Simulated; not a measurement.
Records of electronic-structure calculations.

```json
{"subject": "Stack of Nb2NF2 MXene under Ta2N(OH)2 MXene, shifted by two thirds of the diagonal in a perpendicular field", "lattice_ang": [[3.2139, -0.0, 0.0], [-1.607, 2.7833, 0.0], [0.0, 0.0, 30.5017]], "atoms": [["F", 0.3333, 0.6667, 0.2951], ["Nb", 0.6667, 0.3333, 0.3366], ["N", 0.0, 1.0, 0.3702], ["Nb", 0.3333, 0.6667, 0.402], ["F", 0.6667, 0.3333, 0.4483], ["H", 1.0, 1.0, 0.4917], ["O", 1.0, 1.0, 0.524], ["Ta", 0.3333, 0.6667, 0.5642], ["N", 0.6667, 0.3333, 0.5981], ["Ta", 1.0, 1.0, 0.6318], ["O", 0.3333, 0.6667, 0.6725], ["H", 0.3333, 0.6667, 0.7049]], "method": "plane-wave DFT, LDA, built-in PAW (and 3 further levels or steps)", "program": "unnamed code", "settings_of_one_run": "cutoff 420 eV, 18×18×1 k-mesh, smearing width 0.02585 eV, 2 layers, PAW set soft 2", "cost": "10 runs, 19 min in all on 4 threads of Intel Xeon Platinum 8375C at 2.90GHz (Ice Lake), shared host (the runs of this entry)", "notes": "The program’s warnings: xc potential rough in thin density. There is no gap over 0.03 eV, with or without the field. The first relaxation ran with spin and lost its moment, and the later runs have none; other magnetic states were not tried. Spin-orbit coupling is left out, which matters for the bands of elements this heavy. The MXene’s terminations sit over the metal atoms of its far layer; the site over carbon or nitrogen, which some compounds prefer, was not run.", "results": {"gap_without_field": "none", "work_function_upper_face": "3.11 eV", "step_between_the_vacuum_levels": "-0.656 eV", "equivalent_conductor_thickness_atoms_held": "14.9 Å", "equivalent_conductor_thickness_atoms_relaxed": "15.3 Å"}}
```

[Logs are printed without paths, hosts, clocks, repeated set-up lines and the standing remarks that a program may print on its own settings, such as how far it seeks lower states.]

[Hosts, paths, dates, database ids (printed as entryN), source tags and the programs' standing remarks are cut or masked in the printed files.]

[Maps of the electrostatic potential energy from the program leave out the sawtooth potential of an applied field or a dipole correction, so their vacuum need not be flat; planar profiles and work functions include it.]
